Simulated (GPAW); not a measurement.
# As K-edge XANES of zinc-blende (AlAs)₁₋ₓ(InAs)ₓ at x = 0.75, part 2 of 3

Aim: the As K edge in zinc-blende (AlAs)₁₋ₓ(InAs)ₓ at x = 0.75, one member of a composition series.

GPAW 26.7.0; X-ray absorption from dipole matrix elements to empty bands, plane-wave PAW LDA.

So far. Step 3 (Ground state of the crystal): The mesh shows no gap, so the system is treated as a metal and the core electron is put at the Fermi level (neutral cell).

### Step 5. Spectrum with XCH, As atom 2

The holes are 8.4 Å apart. In GPAW the data set carries the hole's charge, so charge=0 means a charged cell and charge=-1 a neutral one. The excited electron is kept in the cell, where it fills the lowest empty states and screens the hole. After the field has converged, empty bands are computed with the density fixed and the dipole matrix elements are summed.

The absorber has 1 Al at 2.48 Å and 3 In at 2.61 Å (distorted tetrahedral).

Input file xas.py:

```python
import numpy as np
from ase import Atoms
from ase.parallel import parprint, paropen
from gpaw import GPAW, PW, FermiDirac, Mixer, MixerDif, setup_paths
from gpaw.test import gen
setup_paths.insert(0, '.')
gen('As', name='fch1s', xcname='LDA', corehole=(1, 0, 1), write_xml=True)
from gpaw.mpi import world
world.barrier()

atoms = Atoms('InAsInAsAlAsAlAsInAsInAsInAsInAs',
    cell=[[0, 5.95875, 5.95875],
     [5.95875, 0, 5.95875],
     [5.95875, 5.95875, 0]],
    scaled_positions=[[0.9994787, 0.0008958, 0.9991255],
     [0.1183648, 0.1421959, 0.1187663],
     [0.0020633, 0.9985283, 0.498349],
     [0.1189245, 0.1402033, 0.6196304],
     [0.9996947, 0.5028379, 0.9981337],
     [0.1147535, 0.6171806, 0.1338377],
     [0.9988175, 0.5006532, 0.4990955],
     [0.1157341, 0.6152997, 0.6330693],
     [0.4972523, 0.9992349, 0.0013664],
     [0.6228653, 0.124613, 0.1262485],
     [0.4983906, 0.0010138, 0.5018067],
     [0.6252906, 0.1252189, 0.6257005],
     [0.4984555, 0.5004173, 0.0014567],
     [0.6391397, 0.6205151, 0.1205885],
     [0.4995844, 0.5015844, 0.5006855],
     [0.6383433, 0.6216672, 0.6211648]],
    pbc=True)
atoms.calc = calc = GPAW(legacy_gpaw=True, mode=PW(400, force_complex_dtype=True), xc='LDA', setups={1: 'fch1s'},
    kpts={'size': (3, 3, 3), 'gamma': True}, occupations=FermiDirac(0.1),
    charge=-1, mixer=Mixer(0.1, 5, 50), maxiter=150,
    convergence={'density': 0.0001, 'eigenstates': 1e-6}, txt='scf.txt')
energy = atoms.get_potential_energy() + calc.get_reference_energy()
ef = calc.get_fermi_level()
out = dict(energy=energy, fermi=ef, forces=atoms.get_forces().tolist())
parprint(f'all-electron energy {energy:.4f} eV, Fermi level {ef:.4f} eV')
ev = np.array([[calc.get_eigenvalues(k, s) for k in range(len(calc.get_ibz_k_points()))] for s in range(calc.get_number_of_spins())])
out['homo'], out['lumo'], out['counts'] = ev[ev < ef].max(), ev[ev > ef].min(), sorted(set((ev < ef).sum((0, 2)).tolist()))
out['filled'] = (ev[:, 0] < ef).sum(1).tolist()

from ase.units import Ha
from gpaw.xas import dipole_matrix_elements
nb = int(calc.get_number_of_electrons() / 2) + 216
top, nb = nb, nb + 8 + nb // 12
nscf = calc.fixed_density(kpts={'size': (4, 4, 4), 'gamma': True}, nbands=nb,
    convergence={'bands': top, 'eigenstates': 5e-3}, maxiter=60, txt='nscf.txt')
cell = atoms.cell.array
ops = [cell.T @ U.T @ np.linalg.inv(cell.T) for U in nscf.wfs.kd.symmetry.op_scc]
E = np.arange(-6, 30, 0.1)
fwhm = np.interp(E, [4, 25], [2.14, 3.5])
Y, X, zero, highest = 0, 0, 1e9, 1e9
for spin in range(nscf.get_number_of_spins()):
    wfs = nscf.wfs
    mine = wfs.bd.get_slice()  # this rank's bands
    A = dipole_matrix_elements(wfs.setups[1])
    eps = np.zeros((wfs.kd.nibzkpts, nb))
    d = np.zeros((3, A.shape[1], wfs.kd.nibzkpts, nb), complex)
    for kpt in wfs.kpt_u:
        if kpt.s == spin and 1 in kpt.P_ani:
            eps[kpt.k, mine] = kpt.eps_n * Ha
            d[:, :, kpt.k, mine] = (kpt.weight * wfs.nspins / 2) ** 0.5 * np.inner(A, kpt.P_ani[1])
    world.sum(eps)
    world.sum(d)
    T = np.einsum('amkn,bmkn->abkn', d, d.conj()).real
    T = sum(np.einsum('ai,ijkn,bj->abkn', R, T, R) for R in ops) / len(ops)
    empty = eps > ef
    zero, highest = min(zero, eps[empty].min()), min(highest, eps[:, top - 1].min())
    lines = [(eps, T, empty)] if spin == 0 else lines + [(eps, T, empty)]
for eps, T, empty in lines:
    f = np.einsum('aakn->akn', T).reshape(3, -1)
    x = eps.ravel() - zero
    w = np.interp(x, E, fwhm) / 2.35482
    g = np.exp(-0.5 * ((E[:, None] - x) / w) ** 2) / (w * (2 * np.pi) ** 0.5)
    Y = Y + (f * empty.ravel()) @ g.T
    X = X + (f * ~empty.ravel()) @ g.T
out.update(E=E.round(2).tolist(), xas=Y.tolist(), xes=X.tolist(), zero=zero, valid=highest - zero, nk=len(eps), nb=nb)
for i in range(0, len(E), 10):
    parprint(f'{E[i]:7.2f}', *(f'{v:10.3e}' for v in Y[:, i]))
import json
with paropen('out.json', 'w') as f:
    json.dump(out, f)
```

Run with:

```bash
$ OMP_NUM_THREADS=1 mpirun -n 4 gpaw python xas.py
```

Numbers of over 12 decimals in the logs are rounded to 6 here.

The program printed:

```text
Input parameters:
  charge: -1
  convergence: {density: 0.0001,
                eigenstates: 1e-06}
  kpts: {gamma: True,
         size: (3, 3, 3)}
  maxiter: 150
  mixer: {backend: pulay,
          beta: 0.1,
          method: separate,
          nmaxold: 5,
          weight: 50}
  mode: {ecut: 400.0,
         force_complex_dtype: True,
         name: pw}
  occupations: {fixmagmom: False,
                name: fermi-dirac,
                width: 0.1}
  setups: {1: fch1s}

Initialize ...

[... PAW data sets ...]

Reference energy: -1451631.621002  # eV

Spin-paired calculation

[... convergence settings ...]
Symmetries present (total): 1
  [... symmetry matrices ...]

27 k-points: 3 x 3 x 3 Monkhorst-Pack grid
14 k-points in the irreducible part of the Brillouin zone
       k-points in crystal coordinates                weights
   0:     0.00000000    0.00000000    0.00000000          1/27
   1:     0.00000000    0.00000000    0.33333333          2/27
   2:     0.00000000    0.33333333   -0.33333333          2/27
   3:     0.00000000    0.33333333    0.00000000          2/27
   4:     0.00000000    0.33333333    0.33333333          2/27
   5:     0.33333333   -0.33333333   -0.33333333          2/27
   6:     0.33333333   -0.33333333    0.00000000          2/27
   7:     0.33333333   -0.33333333    0.33333333          2/27
   8:     0.33333333    0.00000000   -0.33333333          2/27
   9:     0.33333333    0.00000000    0.00000000          2/27
          ...
  13:     0.33333333    0.33333333    0.33333333          2/27

Wave functions: Plane wave expansion
  Cutoff energy: 400.000 eV
  Number of coefficients (min, max): 7668, 7727
  Pulay-stress correction: 0.000000 eV/Ang^3 (de/decut=0.000000)
  Using FFTW library
  Wavefunction extrapolation:
    Improved wavefunction reuse through dual PAW basis

Occupation numbers: Fermi-Dirac:
  width: 0.1000  # eV

Eigensolver
   Davidson(niter=2)

Densities:
  Coarse grid: 40*40*40 grid
  Fine grid: 80*80*80 grid
  Total Charge: 0.000000

Density mixing:
  Method: separate
  Backend: pulay
  Linear mixing parameter: 0.1
  old densities: 5
  Width of damping distribution: 1.1
  Damping of long wavelength oscillations: 50

[... Hamiltonian set-up ...]
Number of atoms: 16
Number of atomic orbitals: 94
Number of bands in calculation: 79
Number of valence electrons: 125
Bands to converge: occupied

... initialized

Initializing position-dependent things.

Density initialized from atomic densities
Creating initial wave functions:
  79 bands from LCAO basis set

                                Al

                       Al
                         In
                         As
                   In
                As
                     In
                  As
            In            In
         As             As
              In
              As
                As

       As

Atomic positions and initial magnetic moments

Positions:
   0 In     5.958877   11.909183    5.960982    ( 0.0000,  0.0000,  0.0000)
   1 As     1.555009    1.413005    1.552616    ( 0.0000,  0.0000,  0.0000)
   2 In     8.919518    2.981832    5.962275    ( 0.0000,  0.0000,  0.0000)
   3 As     4.527659    4.400864    1.544078    ( 0.0000,  0.0000,  0.0000)
   4 Al     8.943915   11.904560    8.953216    ( 0.0000,  0.0000,  0.0000)
   5 As     4.475130    1.481293    4.361412    ( 0.0000,  0.0000,  0.0000)
   6 Al     5.957253    8.925689    8.934971    ( 0.0000,  0.0000,  0.0000)
[...]
13 As     4.416051    4.527030    7.505968    ( 0.0000,  0.0000,  0.0000)
  14 In     5.972276    5.960358    5.965715    ( 0.0000,  0.0000,  0.0000)
  15 As     7.405725    7.505094    7.508088    ( 0.0000,  0.0000,  0.0000)

Unit cell:
           periodic     x           y           z      points  spacing
  1. axis:    yes    0.000000    5.958750    5.958750    40     0.1720
  2. axis:    yes    5.958750    0.000000    5.958750    40     0.1720
  3. axis:    yes    5.958750    5.958750    0.000000    40     0.1720

  Lengths:   8.426945   8.426945   8.426945
  Angles:   60.000000  60.000000  60.000000

Effective grid spacing dv^(1/3) = 0.1877

iter:   1   -90.042891
iter:   2   -87.857169   -1.82  -1.11
iter:   3   -85.373050   -1.37  -1.17
iter:   4   -85.404621   -2.42  -1.41
iter:   5   -85.172290   -2.36  -1.52
iter:   6   -85.131914   -3.05  -2.04
iter:   7   -85.125785c  -4.03  -2.33
iter:   8   -85.124690c  -4.32  -2.77
iter:   9   -85.124155c  -4.82  -2.90
iter:  10   -85.124137c  -5.81  -3.18
iter:  11   -85.124103c  -5.52  -3.27
iter:  12   -85.124127c  -6.40c -3.63
iter:  13   -85.124135c  -6.78c -3.68
iter:  14   -85.124127c  -7.35c -3.85
iter:  15   -85.124123c  -7.39c -4.20c

Converged after 15 iterations.

Dipole moment: (-24.346199, -28.734516, -26.380825) |e|*Ang

Energy contributions relative to reference atoms: (reference = -1451631.621002)

Kinetic:       +207.511239
Potential:     -195.032564
External:        +0.000000
XC:             -99.289099
Entropy (-ST):   -0.066986
Local:           +1.719793
SIC:             +0.000000
--------------------------
Free energy:    -85.157616
Extrapolated:   -85.124123

Showing only first 2 kpts
 Kpt  Band  Eigenvalues  Occupancy
  0    60      4.27892    2.00000
  0    61      4.41071    1.99998
  0    62      4.43097    1.99998
  0    63      5.22450    1.94457

  1    60      4.09006    2.00000
  1    61      4.13353    2.00000
  1    62      5.28350    1.90219
[...]
Fermi level: 5.58027

No gap
No difference between direct/indirect transitions

Forces in eV/Ang:
  0 In   -0.48126   -0.44440   -0.48869
  1 As    0.23567   -0.23814    0.20534
  2 In    0.46321    0.48972   -0.48148
  3 As    0.02253   -0.02919    0.13916
  4 Al    0.34606   -0.34602    0.32607
  5 As   -0.04933    0.09371   -0.06805
  6 Al    0.05931   -0.03910   -0.03754
[...]
13 As   -0.07953    0.07673   -0.10223
 14 In    0.04659    0.00613    0.03337
 15 As   -0.02779    0.04642    0.00483
Scalar-relativistic atomic LDA calculation for As (Arsenic, Z=33)
Core hole in 1s state (1s occupation: 1.0)
600 radial gridpoints.
|------------------------------------------------|
|------------------------------------------------|
[... the atom generator's iteration count ...]

Energy contributions:
-------------------------
Kinetic:    +1848.221203
XC:           -71.222916
Potential:  -3597.180510
-------------------------
Total:      -1820.182222

state      eigenvalue         ekin         rmax
-----------------------------------------------
1s^1.0 :  -444.459913   558.285946        0.030
2s^2.0 :   -58.180552   111.436223        0.167
2p^6.0 :   -52.176827   110.075392        0.132
3s^2.0 :    -8.028461    26.279806        0.509
3p^6.0 :    -5.986494    24.168502        0.501
3d^10.0:    -2.371475    19.328099        0.450
4s^2.0 :    -0.979366     3.858684        1.503
4p^3.0 :    -0.574271     2.680492        1.743
-----------------------------------------------
(units: Bohr and Hartree)

Generating PAW setup
Kinetic energy of the core from tauc = 1852.031774
Cutoffs:
rc(s)=2.000
rc(p)=2.000
rc(d)=2.000
rc(vbar)=1.800
rc(comp)=2.000
rc(nct)=2.000

Kinetic energy of the core states: 1832.462358
Charge: 1.0
Core electrons: 27.0
Valence electrons: 5.0
Pseudo-core charge: 0.757500
Shape function alpha=2.500
Pseudo-electron charge 6.380557
state    eigenvalue         norm
--------------------------------
4s(2) :    -0.979366     1.263349
*s    :     0.020634
4p(3) :    -0.574271     1.032119
*p    :     0.425729
*d    :     0.000000
--------------------------------

Diagonalizing with gridspacing h=0.050

state   all-electron     PAW
-------------------------------
4s:      -0.979366    -0.979786
4p:      -0.574271    -0.574667
*d:                   -0.129500
*f:                   -0.019130
-------------------------------
all-electron energy -1451716.7451 eV, Fermi level 5.5803 eV
[...]
27.00  9.070e-08  9.056e-08  9.169e-08
  28.00  1.013e-07  1.009e-07  1.025e-07
  29.00  1.081e-07  1.077e-07  1.088e-07
```

The job ended after 6.1 min (4 MPI ranks of Intel Xeon Platinum 8488C (Sapphire Rapids), shared host; peak memory 0.96 GiB; 25 min of CPU time).

The As K spectrum, As atom 2, excited-electron core hole (neutral cell) (energy from the lowest empty level; intensity scaled to a mean of 1 over the first 20 eV):

| E (eV) | intensity |
| --- | --- |
| -2.0 | 0.02 |
| -1.4 | 0.07 |
| -0.8 | 0.24 |
| -0.2 | 0.55 |
| 0.4 | 0.91 |
| 1.0 | 1.16 |
| 1.6 | 1.26 |
| 2.2 | 1.34 |
| 2.8 | 1.45 |
| 3.4 | 1.50 |
| 4.0 | 1.45 |
| 4.6 | 1.40 |
| 5.2 | 1.39 |
| 5.8 | 1.35 |
| 6.4 | 1.27 |
| 7.0 | 1.17 |
| 7.6 | 1.03 |
| 8.2 | 0.88 |
| 8.8 | 0.74 |
| 9.4 | 0.68 |
| 10.0 | 0.70 |
| 10.6 | 0.76 |
| 11.2 | 0.82 |
| 11.8 | 0.84 |
| 12.4 | 0.84 |
| 13.0 | 0.83 |
| 13.6 | 0.83 |
| 14.2 | 0.83 |
| 14.8 | 0.84 |
| 15.4 | 0.84 |
| 16.0 | 0.83 |
| 16.6 | 0.81 |
| 17.2 | 0.80 |
| 17.8 | 0.81 |
| 18.4 | 0.85 |
| 19.0 | 0.88 |
| 19.6 | 0.91 |
| 20.2 | 0.93 |
| 20.8 | 0.94 |
| 21.4 | 0.95 |
| 22.0 | 0.95 |
| 22.6 | 0.95 |
| 23.2 | 0.92 |
| 23.8 | 0.87 |
| 24.4 | 0.81 |
| 25.0 | 0.76 |
| 25.6 | 0.74 |
| 26.2 | 0.75 |
| 26.8 | 0.79 |
| 27.4 | 0.84 |

Main maxima below 27 eV (height): 3.4 eV (1.50), 12.0 eV (0.85) and 22.0 eV (0.95). A K edge sees empty p states on the absorber.

The energy difference (zero at 11880 eV) isn't read as a photon energy: for so heavy an absorber the terms left out (the hole's spin, the functional's error) amount to tens of eV or more.

### Step 6. Reference energy of the cell

The absorbing element, whose data set is made anew, changes for the next run, so it gets a reference energy of its own.

Input file scf.py:

```python
import numpy as np
from ase import Atoms
from ase.parallel import parprint, paropen
from gpaw import GPAW, PW, FermiDirac, Mixer, MixerDif, setup_paths
from gpaw.test import gen
setup_paths.insert(0, '.')
gen('Al', name='nch1s', xcname='LDA', corehole=(1, 0, 0), write_xml=True)
from gpaw.mpi import world
world.barrier()

atoms = Atoms('InAsInAsAlAsAlAsInAsInAsInAsInAs',
    cell=[[0, 5.95875, 5.95875],
     [5.95875, 0, 5.95875],
     [5.95875, 5.95875, 0]],
    scaled_positions=[[0.9994787, 0.0008958, 0.9991255],
     [0.1183648, 0.1421959, 0.1187663],
     [0.0020633, 0.9985283, 0.498349],
     [0.1189245, 0.1402033, 0.6196304],
     [0.9996947, 0.5028379, 0.9981337],
     [0.1147535, 0.6171806, 0.1338377],
     [0.9988175, 0.5006532, 0.4990955],
     [0.1157341, 0.6152997, 0.6330693],
     [0.4972523, 0.9992349, 0.0013664],
     [0.6228653, 0.124613, 0.1262485],
     [0.4983906, 0.0010138, 0.5018067],
     [0.6252906, 0.1252189, 0.6257005],
     [0.4984555, 0.5004173, 0.0014567],
     [0.6391397, 0.6205151, 0.1205885],
     [0.4995844, 0.5015844, 0.5006855],
     [0.6383433, 0.6216672, 0.6211648]],
    pbc=True)
atoms.calc = calc = GPAW(legacy_gpaw=True, mode=PW(400, force_complex_dtype=True), xc='LDA', setups={6: 'nch1s'},
    kpts={'size': (3, 3, 3), 'gamma': True}, occupations=FermiDirac(0.1),
    charge=0, mixer=Mixer(0.1, 5, 50), maxiter=150,
    convergence={'density': 0.0001, 'eigenstates': 1e-6}, txt='scf.txt')
energy = atoms.get_potential_energy() + calc.get_reference_energy()
ef = calc.get_fermi_level()
out = dict(energy=energy, fermi=ef, forces=atoms.get_forces().tolist())
parprint(f'all-electron energy {energy:.4f} eV, Fermi level {ef:.4f} eV')
ev = np.array([[calc.get_eigenvalues(k, s) for k in range(len(calc.get_ibz_k_points()))] for s in range(calc.get_number_of_spins())])
out['homo'], out['lumo'], out['counts'] = ev[ev < ef].max(), ev[ev > ef].min(), sorted(set((ev < ef).sum((0, 2)).tolist()))
out['filled'] = (ev[:, 0] < ef).sum(1).tolist()
import json
with paropen('out.json', 'w') as f:
    json.dump(out, f)
```

Run with:

```bash
$ OMP_NUM_THREADS=1 mpirun -n 4 gpaw python scf.py
```

The program printed:

```text
Input parameters:
  convergence: {density: 0.0001,
                eigenstates: 1e-06}
  kpts: {gamma: True,
         size: (3, 3, 3)}
  maxiter: 150
  mixer: {backend: pulay,
          beta: 0.1,
          method: separate,
          nmaxold: 5,
          weight: 50}
  mode: {ecut: 400.0,
         force_complex_dtype: True,
         name: pw}
  occupations: {fixmagmom: False,
                name: fermi-dirac,
[...]
3s(2) :    -0.287726     1.053448
*s    :     0.712274
3p(1) :    -0.102289     0.999482
*p    :     0.897711
*d    :     0.000000
--------------------------------

Diagonalizing with gridspacing h=0.050

state   all-electron     PAW
-------------------------------
3s:      -0.287726    -0.287811
3p:      -0.102289    -0.102345
*d:                    0.027274
*f:                    0.064816
-------------------------------
all-electron energy -1463597.2307 eV, Fermi level 4.5952 eV
[key lines of the parts left out:]
Converged after 14 iterations.
Dipole moment: (-23.735190, -27.983923, -25.762999) |e|*Ang
Free energy:    -75.395300
Fermi level: 4.59523
```

Wall time 51 s (4 MPI ranks); peak memory 0.37 GiB.

Reference energy: -1463597.231 eV with the cores included.

(Part 2 of 3 ends here.)

[Banner, clock and machine lines of the logs are left out without a mark of their own.]

[Logs are printed without paths, hosts, clocks, repeated set-up lines and the standing remarks that a program may print on its own settings, such as how far it seeks lower states.]

[Hosts, paths, dates, database ids (printed as entryN), source tags and the programs' standing remarks are cut or masked in the printed files.]

[Lists of maxima count a maximum above −3 eV only where it reaches 4 % of the highest in the window and stands out from its surroundings by 2 % of it (1.5 % where it reaches 55 %); shoulders and weaker maxima are passed over, and of the rest the first, up to two pre-edge ones and the few strongest are named.]
